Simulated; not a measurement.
# A bimetallic surface: Hf on Al(111), quarter in the top layer, both faces, part 2 of 5

Wanted: the photoemission signature of Hf on Al(111), quarter in the top layer, both faces. Spin–orbit coupling is left out of the bands throughout.

DFT, PBE, plane-wave PAW, default files, scalar-relativistic.

So far, work function, upper face (eV): step 2 (the clean face) 4.09.

### 3. Relaxation

System of this step: HfAl9. The cell holds 20 atoms: 2 Hf and 18 Al. Its edges and angles: a = 5.713 Å, b = 5.713 Å, c = 23.330 Å, α = 90.0°, β = 90.0°, γ = 60.0°. It derives from Al. How the cell was made: overlayer; added: Hf; how: quarter in the top layer, both faces. Regions: L1, 4 atoms (3 Al and 1 Hf); L2, 4 atoms (4 Al); L3, 4 atoms (4 Al); rest, 8 atoms (7 Al and 1 Hf). Vacuum lies along c.

The cut or typed positions aren't at rest, and spectra shift with geometry, so the relaxation comes first. 4 atoms are held to stand for the bulk.

input.yaml reads:

```yaml
crystal:
  lattice:
    - [5.713422792, 0.0, 0.0]
    - [2.856711396, 4.9479692804, 0.0]
    - [0.0, 0.0, 23.3299803501]
  atoms:
    - { symbol: Hf, position: [0.0, 0.0, 0.699956884] }
    - { symbol: Al, position: [0.5, 0.0, 0.699956884] }
    - { symbol: Al, position: [0.0, 0.5, 0.699956884] }
    - { symbol: Al, position: [0.5, 0.5, 0.699956884] }
    - { symbol: Al, position: [0.833333333, 0.333333333, 0.599978442] }
    - { symbol: Al, position: [0.333333333, 0.333333333, 0.599978442] }
    - { symbol: Al, position: [0.833333333, 0.833333333, 0.599978442] }
    - { symbol: Al, position: [0.333333333, 0.833333333, 0.599978442] }
    - { symbol: Al, position: [0.166666667, 0.166666667, 0.5] }
    - { symbol: Al, position: [0.666666667, 0.166666667, 0.5] }
    - { symbol: Al, position: [0.166666667, 0.666666667, 0.5] }
    - { symbol: Al, position: [0.666666667, 0.666666667, 0.5] }
    - { symbol: Al, position: [0.0, 0.0, 0.400021558] }
    - { symbol: Al, position: [0.5, 0.0, 0.400021558] }
    - { symbol: Al, position: [0.0, 0.5, 0.400021558] }
    - { symbol: Al, position: [0.5, 0.5, 0.400021558] }
    - { symbol: Hf, position: [0.833333333, 0.333333333, 0.300043116] }
    - { symbol: Al, position: [0.333333333, 0.333333333, 0.300043116] }
    - { symbol: Al, position: [0.833333333, 0.833333333, 0.300043116] }
    - { symbol: Al, position: [0.333333333, 0.833333333, 0.300043116] }
kpoints:
  mp_grid: { grid: [6, 6, 1] }
scf:
  occupations: { method: fermi_dirac, width: 0.05 }
  n_extra_bands: 16
hamiltonian:
  xc: pbe
  pseudopotentials: { kind: paw }
output:
  forces: true
  write_potential: true
  volumetric_format: []
relax:
  f_tol: 0.03
  max_steps: 45
  constraints: [{ sites: [8, 9, 10, 11] }]
```

The run is started by

```sh
$ dft run input.yaml --threads 4 --pin off --max-ram 12288MiB --backend cpu --events-out ev --progress --plain --runs-dir out
```

Numbers of over 12 decimals in the logs are rounded to 6 here.

Output:

```text
[...]
Crystal: 20 atoms, lattice volume = 659.535 Å³
Basis set: ecut = 420 eV, 12941 PW (Γ), exchange–correlation on 80×80×320 points (8 copies of the dense FFT grid, shifted against one another)
Bands: 69, of which v1, the nominal top of the filled ones, is band 53 counted from 1 (52 counted from 0)
Symmetry: 4 space group operations
[...]
k-points: 13 of 36
[...]
SCF iter   1: F=—  HF=-41116.097317 eV  |F-HF|=—  |Δ(HF+E_count)|=         —  Δρ=2.65e-3  dr2=4.20e-1  ethr=1.77e-3  ⟨swp⟩=9.2  Hψ=4577  notcnv=0  defer=7
[...]
SCF iter   6: F=-41116.070029 eV  HF=-41116.070032 eV  |F-HF|=3.22e-6  |Δ(HF+E_count)|=   3.67e-6  Δρ=2.15e-5  dr2=3.80e-6  ethr=2.12e-8  ⟨swp⟩=13.7  Hψ=9425  notcnv=0
SCF 1 converged in 6 iterations: F = -41116.070029 eV  dr2 = 3.80e-6
[...]
relax step   1: F+E_penalty+E_count = -41116.07002909 eV  Δ(F+E_penalty+E_count) = +0.000e0 eV  max|allowed force component| = 4.584e-1 eV/Å  Δτ_max = 0.0000 Å  (6 SCF iters, dr2 threshold 2.25e-5 eV, accepted)
[...]
SCF iter   7: F=-41116.328258 eV  HF=-41116.328258 eV  |F-HF|=5.01e-8  |Δ(HF+E_count)|=   8.22e-6  Δρ=1.28e-5  dr2=1.65e-6  ethr=1.24e-8  ⟨swp⟩=13.7  Hψ=9123  notcnv=0
SCF 2 converged in 7 iterations: F = -41116.328258 eV  dr2 = 1.65e-6
relax step   2: F+E_penalty+E_count = -41116.32825771 eV  Δ(F+E_penalty+E_count) = -2.582e-1 eV  max|allowed force component| = 7.159e-1 eV/Å  Δτ_max = 0.1903 Å  (7 SCF iters, dr2 threshold 1.31e-5 eV, accepted)
SCF iter   1: F=—  HF=-41116.416293 eV  |F-HF|=—  |Δ(HF+E_count)|=         —  Δρ=2.41e-3  dr2=1.18e-1  ethr=2.90e-4  ⟨swp⟩=4.5  Hψ=1973  notcnv=0  defer=44
[...]
SCF iter   5: F=-41116.400252 eV  HF=-41116.400260 eV  |F-HF|=8.35e-6  |Δ(HF+E_count)|=   1.15e-5  Δρ=4.24e-5  dr2=2.10e-5  ethr=3.02e-8  ⟨swp⟩=12.1  Hψ=9019  notcnv=0
SCF 3 converged in 5 iterations: F = -41116.400252 eV  dr2 = 2.10e-5
relax step   3: F+E_penalty+E_count = -41116.40025192 eV  Δ(F+E_penalty+E_count) = -7.199e-2 eV  max|allowed force component| = 1.114e-1 eV/Å  Δτ_max = 0.0872 Å  (5 SCF iters, dr2 threshold 3.20e-5 eV, accepted)
SCF iter   1: F=—  HF=-41116.414302 eV  |F-HF|=—  |Δ(HF+E_count)|=         —  Δρ=9.07e-4  dr2=3.28e-2  ethr=7.94e-4  ⟨swp⟩=3.8  Hψ=1865  notcnv=0  defer=43
[...]
SCF iter   7: F=-41116.410725 eV  HF=-41116.410725 eV  |F-HF|=3.10e-9  |Δ(HF+E_count)|=   1.16e-7  Δρ=1.57e-6  dr2=1.84e-8  ethr=9.43e-11  ⟨swp⟩=12.0  Hψ=7236  notcnv=0
SCF 4 converged in 7 iterations: F = -41116.410725 eV  dr2 = 1.84e-8
relax step   4: F+E_penalty+E_count = -41116.41072495 eV  Δ(F+E_penalty+E_count) = -1.047e-2 eV  max|allowed force component| = 2.136e-2 eV/Å  Δτ_max = 0.0679 Å  (7 SCF iters, accepted)
NSCF: frozen V_eff on 13 k-points
[...]
SCF converged after 7 iterations
Free energy (F): -41116.410725 eV
[...]
Internal energy: -41116.336320 eV  (E = F + TS)
E sigma→0 (E₀):  -41116.373522 eV
Entropy (-TS):   -0.074405 eV (-3.720 meV/atom)
Fermi energy:    2.916294 eV
[...]
--- Forces (eV/Å), atoms counted from 1 ---
  atom   1  Hf    -0.00000000    -0.01342525    -0.01066014
  atom   2  Al     0.00000000     0.00768701     0.02136048
  atom   3  Al     0.00502007    -0.01121818     0.00461470
  atom   4  Al    -0.00502007    -0.01121818     0.00461470
  atom   5  Al     0.00000000     0.00574944     0.01770129
  atom   6  Al     0.00000000     0.01217013    -0.00270489
  atom   7  Al    -0.00002152    -0.00241492     0.00352394
  atom   8  Al     0.00002152    -0.00241492     0.00352394
  atom   9  Al     0.25761499     0.00000000     0.00000000
  atom  10  Al    -0.25761499    -0.00000000    -0.00000000
  atom  11  Al    -0.00000000    -0.15692052    -0.03337141
  atom  12  Al     0.00000000     0.15692052     0.03337141
  atom  13  Al    -0.00000000    -0.00574944    -0.01770129
  atom  14  Al    -0.00000000    -0.01217013     0.00270489
  atom  15  Al     0.00002152     0.00241492    -0.00352394
  atom  16  Al    -0.00002152     0.00241492    -0.00352394
  atom  17  Hf     0.00000000     0.01342525     0.01066014
  atom  18  Al    -0.00000000    -0.00768701    -0.02136048
  atom  19  Al    -0.00502007     0.01121818    -0.00461470
  atom  20  Al     0.00502007     0.01121818    -0.00461470
  max |Σ_I F_I| component: 2.52e-17 eV/Å
--- Band table (eV; the first three rows and the last of 13) ---
  k-point 0: bands = [... 49 lower, 1.7021, 1.7786, 2.3087, 2.3577, 2.4969, 2.5329, 2.6511, 2.8098, ... 12 higher]
  k-point 1: bands = [... 49 lower, 1.7659, 1.7836, 2.1792, 2.3083, 2.4169, 2.7168, 2.7770, 2.9572, ... 12 higher]
  k-point 2: bands = [... 49 lower, 2.3511, 2.5606, 2.6664, 2.8117, 2.8856, 3.0556, 3.2583, 3.7295, ... 12 higher]
  k-point 12: bands = [... 49 lower, 2.4841, 2.6563, 3.0190, 3.3256, 3.3906, 3.5467, 3.6505, 3.7314, ... 12 higher]
--- Relaxed structure (4 steps of the walk, 4 accepted, 0 SCFs on fresh bases) ---
  F+E_penalty+E_count = -41116.41072495 eV   max|allowed force component| = 2.136e-2 eV/Å
  atoms:
    - { symbol: Hf, position: [0.000210543, -0.000421087, 0.696365] }
    - { symbol: Al, position: [0.500920, -0.00183983, 0.708560] }
    - { symbol: Al, position: [-0.00043231, 0.501274, 0.709356] }
    - { symbol: Al, position: [0.499158, 0.501274, 0.709356] }
    - { symbol: Al, position: [0.832484, 0.335032, 0.597962] }
    - { symbol: Al, position: [0.333236, 0.333527, 0.605464] }
    - { symbol: Al, position: [0.829487, 0.831664, 0.598964] }
    - { symbol: Al, position: [0.338848, 0.831664, 0.598964] }
    - { symbol: Al, position: [0.166667, 0.166667, 0.5] }
    - { symbol: Al, position: [0.666667, 0.166667, 0.5] }
    - { symbol: Al, position: [0.166667, 0.666667, 0.5] }
    - { symbol: Al, position: [0.666667, 0.666667, 0.5] }
    - { symbol: Al, position: [0.000849382, -0.00169876, 0.402038] }
    - { symbol: Al, position: [0.500097, -0.000194009, 0.394536] }
    - { symbol: Al, position: [0.00384602, 0.501669, 0.401036] }
    - { symbol: Al, position: [0.494485, 0.501669, 0.401036] }
    - { symbol: Hf, position: [0.833123, 0.333754, 0.303635] }
    - { symbol: Al, position: [0.332413, 0.335173, 0.291440] }
    - { symbol: Al, position: [0.833766, 0.832059, 0.290644] }
    - { symbol: Al, position: [0.334175, 0.832059, 0.290644] }
```

The job ended after 33 s (4 threads of Intel Xeon Platinum 8488C (Sapphire Rapids), shared host; peak memory 1.8 GiB).

The steps of the relaxation:

| step | energy less that of the first step (eV) | largest force component (eV/Å) |
| --- | --- | --- |
| 1 | 0.0000 | 0.4584 |
| 2 | -0.2582 | 0.7159 |
| 3 | -0.3302 | 0.1114 |
| 4 | -0.3407 | 0.0214 |

Forces are held to the 4 operations that the run works with; a distortion that breaks them can't arise in this run.

The atoms that moved most (Å):

| atom | dx | dy | dz | length |
| --- | --- | --- | --- | --- |
| Al4 | -0.001 | 0.006 | 0.219 | 0.219 |
| Al3 | 0.001 | 0.006 | 0.219 | 0.219 |
| Al20 | 0.001 | -0.006 | -0.219 | 0.219 |
| Al19 | -0.001 | -0.006 | -0.219 | 0.219 |
| Al18 | 0.000 | 0.009 | -0.201 | 0.201 |
| Al2 | 0.000 | -0.009 | 0.201 | 0.201 |
| Al6 | 0.000 | 0.001 | 0.128 | 0.128 |
| Al14 | 0.000 | -0.001 | -0.128 | 0.128 |

Numbers from this step:

| Property | Result |
| --- | --- |
| free energy | -41116.4107 eV |
| energy at zero smearing | -41116.3735 eV |
| smearing term TS | 0.07441 eV |
| Fermi energy | 2.916 eV |
| symmetry operations | 4 |
| work function, upper face | 4.143 eV |
| work function, lower face | 4.143 eV |

The relaxation ends 17 meV an atom lower, with a largest force component of 0.021 eV/Å on the free atoms. For the work function, upper face, step 2 gave 4.09 eV; this run, with 20 atoms, gives 4.14 eV.

### 4. Bands by layer

The main run: bands along the zone's path, each state's share in the top and middle regions, the DOS and the planar potential. The cell holds 4 small cells, so the bands are unfolded.

input.yaml reads:

```yaml
crystal:
  lattice:
    - [5.713422792, 0.0, 0.0]
    - [2.856711396, 4.9479692804, 0.0]
    - [0.0, 0.0, 23.3299803501]
  atoms:
    - { symbol: Hf, position: [0.0002105433, -0.0004210866, 0.6963645171] }
    - { symbol: Al, position: [0.5009199146, -0.0018398293, 0.7085601361] }
    - { symbol: Al, position: [-0.0004323103, 0.5012739264, 0.7093564818] }
    - { symbol: Al, position: [0.4991583839, 0.5012739264, 0.7093564818] }
    - { symbol: Al, position: [0.8324839511, 0.3350320978, 0.5979621695] }
    - { symbol: Al, position: [0.333236329, 0.333527342, 0.6054635366] }
    - { symbol: Al, position: [0.8294873085, 0.8316643518, 0.5989638885] }
    - { symbol: Al, position: [0.3388483397, 0.8316643518, 0.5989638885] }
    - { symbol: Al, position: [0.1666666667, 0.1666666667, 0.5] }
    - { symbol: Al, position: [0.6666666667, 0.1666666667, 0.5] }
    - { symbol: Al, position: [0.1666666667, 0.6666666667, 0.5] }
    - { symbol: Al, position: [0.6666666667, 0.6666666667, 0.5] }
    - { symbol: Al, position: [0.0008493822, -0.0016987644, 0.4020378305] }
    - { symbol: Al, position: [0.5000970043, -0.0001940086, 0.3945364634] }
    - { symbol: Al, position: [0.0038460248, 0.5016689815, 0.4010361115] }
    - { symbol: Al, position: [0.4944849937, 0.5016689815, 0.4010361115] }
    - { symbol: Hf, position: [0.83312279, 0.3337544199, 0.3036354829] }
    - { symbol: Al, position: [0.3324134187, 0.3351731626, 0.2914398639] }
    - { symbol: Al, position: [0.8337656437, 0.8320594069, 0.2906435182] }
    - { symbol: Al, position: [0.3341749495, 0.8320594069, 0.2906435182] }
kpoints:
  mp_grid: { grid: [12, 12, 1] }
scf:
  occupations: { method: fermi_dirac, width: 0.05 }
  n_extra_bands: 20
hamiltonian:
  xc: pbe
  pseudopotentials: { kind: paw }
output:
  forces: true
  write_potential: true
  volumetric_format: []
  efg: { contact_densities: true }
  dos:
    projected:
      site_lists:
        layer_1: [3, 2, 1, 0]
        layer_2: [4, 5, 6, 7]
        layer_3: [8, 9, 10, 11]
        other_layers: [12, 13, 14, 15, 16, 17, 18, 19]
    de: 0.05
    e_range: [-30, 12]
    method: { smearing: { sigma: 0.15, scheme: gaussian } }
  eigenstates:
    kpoints:
      - [0.33333333, -0.33333333, 0.0]
      - [0.25, -0.375, 0.0]
      - [0.16666667, -0.41666667, 0.0]
      - [0.08333333, -0.45833333, 0.0]
      - [0.0, 0.5, 0.0]
      - [-0.08333333, 0.45833333, 0.0]
      # [... 29 more points ...]
      - [0.25, 0.5, 0.0]
      - [0.29166667, -0.41666667, 0.0]
    e_range: [-8.0, 4.0]
    unfold:
      supercell_matrix: [[2, 0, 0], [0, 2, 0], [0, 0, 1]]
      layers:
        axis: 3
        edges: [0.11919, 0.426527, 0.426627, 0.573371, 0.573471, 0.880808]
```

Output:

```text
[...]
Hf: output.efg is read without spin–orbit coupling, which moves field gradients at and beside such atoms by some per cent and up to a factor of two; PAW files take it under magnetization.noncollinear and magnetization.spin_orbit
[...]
Crystal: 20 atoms, lattice volume = 659.535 Å³
Basis set: ecut = 420 eV, 12941 PW (Γ), exchange–correlation on 80×80×320 points (8 copies of the dense FFT grid, shifted against one another)
Bands: 73, of which v1, the nominal top of the filled ones, is band 53 counted from 1 (52 counted from 0)
Symmetry: 4 space group operations
[...]
k-points: 43 of 144
[...]
SCF iter   1: F=—  HF=-41116.410898 eV  |F-HF|=—  |Δ(HF+E_count)|=         —  Δρ=2.43e-3  dr2=3.66e-1  ethr=1.77e-3  ⟨swp⟩=8.2  Hψ=15252  notcnv=0  defer=74
[...]
SCF iter   8: F=-41116.394242 eV  HF=-41116.394242 eV  |F-HF|=1.49e-9  |Δ(HF+E_count)|=   2.10e-7  Δρ=1.27e-6  dr2=1.43e-8  ethr=9.43e-11  ⟨swp⟩=28.1  Hψ=28098  notcnv=0
SCF 1 converged in 8 iterations: F = -41116.394242 eV  dr2 = 1.43e-8
[...]
SCF converged after 8 iterations
Free energy (F): -41116.394242 eV
[...]
Internal energy: -41116.316420 eV  (E = F + TS)
E sigma→0 (E₀):  -41116.355331 eV
Entropy (-TS):   -0.077822 eV (-3.891 meV/atom)
Fermi energy:    2.932304 eV
[...]
--- Forces (eV/Å), atoms counted from 1 ---
  atom   1  Hf     0.00000000     0.01125005     0.02403014
  atom   2  Al     0.00000000     0.03584276     0.01778440
  atom   3  Al    -0.00448729    -0.03389262     0.01510178
  atom   4  Al     0.00448729    -0.03389262     0.01510178
  atom   5  Al     0.00000000     0.01231953     0.00634370
  atom   6  Al     0.00000000     0.00468064     0.01581465
  atom   7  Al    -0.01807175     0.00391379     0.04671863
  atom   8  Al     0.01807175     0.00391379     0.04671863
  atom   9  Al     0.24564976     0.00000000     0.00000000
  atom  10  Al    -0.24564976    -0.00000000    -0.00000000
  atom  11  Al    -0.00000000    -0.16140306    -0.04452673
  atom  12  Al     0.00000000     0.16140306     0.04452673
  atom  13  Al    -0.00000000    -0.01231953    -0.00634370
  atom  14  Al    -0.00000000    -0.00468064    -0.01581465
  atom  15  Al     0.01807175    -0.00391379    -0.04671863
  atom  16  Al    -0.01807175    -0.00391379    -0.04671863
  atom  17  Hf    -0.00000000    -0.01125005    -0.02403014
  atom  18  Al    -0.00000000    -0.03584276    -0.01778440
  atom  19  Al     0.00448729     0.03389262    -0.01510178
  atom  20  Al    -0.00448729     0.03389262    -0.01510178
  max |Σ_I F_I| component: 5.55e-17 eV/Å
[...]
atom   1  Hf V_zz =   +28.334416   η = 0.0691   by run symmetry: allowed
            electrostatic potential = -14167.041965 V   contact ρ = 7528598.218458 e/Å³
  atom   2  Al V_zz =    -4.367341   η = 0.5902   by run symmetry: allowed
            electrostatic potential = -1223.870375 V   contact ρ = 10088.024945 e/Å³
  atom   3  Al V_zz =    -4.351479   η = 0.5901   by run symmetry: allowed
            electrostatic potential = -1223.885423 V   contact ρ = 10088.023288 e/Å³
  atom   4  Al V_zz =    -4.351479   η = 0.5901   by run symmetry: allowed
            electrostatic potential = -1223.885423 V   contact ρ = 10088.023288 e/Å³
  atom   5  Al V_zz =    -1.678788   η = 0.2022   by run symmetry: allowed
            electrostatic potential = -1223.706321 V   contact ρ = 10086.552131 e/Å³
  atom   6  Al V_zz =    +0.104704   η = 0.4264   by run symmetry: allowed
            electrostatic potential = -1223.227436 V   contact ρ = 10087.519375 e/Å³
  atom   7  Al V_zz =    -1.882684   η = 0.1315   by run symmetry: allowed
            electrostatic potential = -1223.678285 V   contact ρ = 10086.716878 e/Å³
  atom   8  Al V_zz =    -1.882684   η = 0.1315   by run symmetry: allowed
            electrostatic potential = -1223.678285 V   contact ρ = 10086.716878 e/Å³
  atom   9  Al V_zz =    -0.675785   η = 0.4963   by run symmetry: allowed
            electrostatic potential = -1223.586727 V   contact ρ = 10086.971840 e/Å³
  atom  10  Al V_zz =    -0.675785   η = 0.4963   by run symmetry: allowed
            electrostatic potential = -1223.586727 V   contact ρ = 10086.971840 e/Å³
  atom  11  Al V_zz =    +0.365530   η = 0.8245   by run symmetry: allowed
            electrostatic potential = -1223.349614 V   contact ρ = 10087.188578 e/Å³
  atom  12  Al V_zz =    +0.365530   η = 0.8245   by run symmetry: allowed
            electrostatic potential = -1223.349614 V   contact ρ = 10087.188578 e/Å³
  atom  13  Al V_zz =    -1.678788   η = 0.2022   by run symmetry: allowed
            electrostatic potential = -1223.706321 V   contact ρ = 10086.552131 e/Å³
  atom  14  Al V_zz =    +0.104704   η = 0.4264   by run symmetry: allowed
            electrostatic potential = -1223.227436 V   contact ρ = 10087.519375 e/Å³
  atom  15  Al V_zz =    -1.882684   η = 0.1315   by run symmetry: allowed
            electrostatic potential = -1223.678285 V   contact ρ = 10086.716878 e/Å³
  atom  16  Al V_zz =    -1.882684   η = 0.1315   by run symmetry: allowed
            electrostatic potential = -1223.678285 V   contact ρ = 10086.716878 e/Å³
  atom  17  Hf V_zz =   +28.334416   η = 0.0691   by run symmetry: allowed
            electrostatic potential = -14167.041965 V   contact ρ = 7528598.218458 e/Å³
  atom  18  Al V_zz =    -4.367341   η = 0.5902   by run symmetry: allowed
            electrostatic potential = -1223.870375 V   contact ρ = 10088.024945 e/Å³
  atom  19  Al V_zz =    -4.351479   η = 0.5901   by run symmetry: allowed
            electrostatic potential = -1223.885423 V   contact ρ = 10088.023288 e/Å³
  atom  20  Al V_zz =    -4.351479   η = 0.5901   by run symmetry: allowed
            electrostatic potential = -1223.885423 V   contact ρ = 10088.023288 e/Å³
--- Band table (eV; the first three rows and the last of 43) ---
  k-point 0: bands = [... 49 lower, 1.7028, 1.7774, 2.3137, 2.3609, 2.4984, 2.5315, 2.6516, 2.8092, ... 16 higher]
  k-point 1: bands = [... 49 lower, 1.7448, 1.7566, 2.0023, 2.3419, 2.3713, 2.5490, 2.7007, 2.9453, ... 16 higher]
  k-point 2: bands = [... 49 lower, 1.7663, 1.7850, 2.1798, 2.3074, 2.4194, 2.7172, 2.7777, 2.9562, ... 16 higher]
  k-point 42: bands = [... 49 lower, 2.4348, 2.6351, 3.1664, 3.2324, 3.4674, 3.5660, 3.5944, 3.6135, ... 16 higher]
```

The job ended after 56 s (4 threads; peak memory 2.7 GiB).

This step gave:

* free energy: -41116.3942 eV
* energy at zero smearing: -41116.3553 eV
* smearing term TS: 0.07782 eV
* Fermi energy: 2.932 eV
* share of occupied states in no projected shell: 0.0091 of the occupied states in the window
* DOS at the Fermi level: 9.243 states/eV/cell
* work function, upper face: 4.129 eV
* work function, lower face: 4.129 eV

(Part 2 of 5 ends here.)

[Logs are printed without paths, hosts, clocks, repeated set-up lines and the standing remarks that a program may print on its own settings, such as how far it seeks lower states.]

[Hosts, paths, dates, database ids (printed as entryN), source tags and the programs' standing remarks are cut or masked in the printed files.]

[Maps of the electrostatic potential energy from the program leave out the sawtooth potential of an applied field or a dipole correction, so their vacuum need not be flat; work functions include it.]
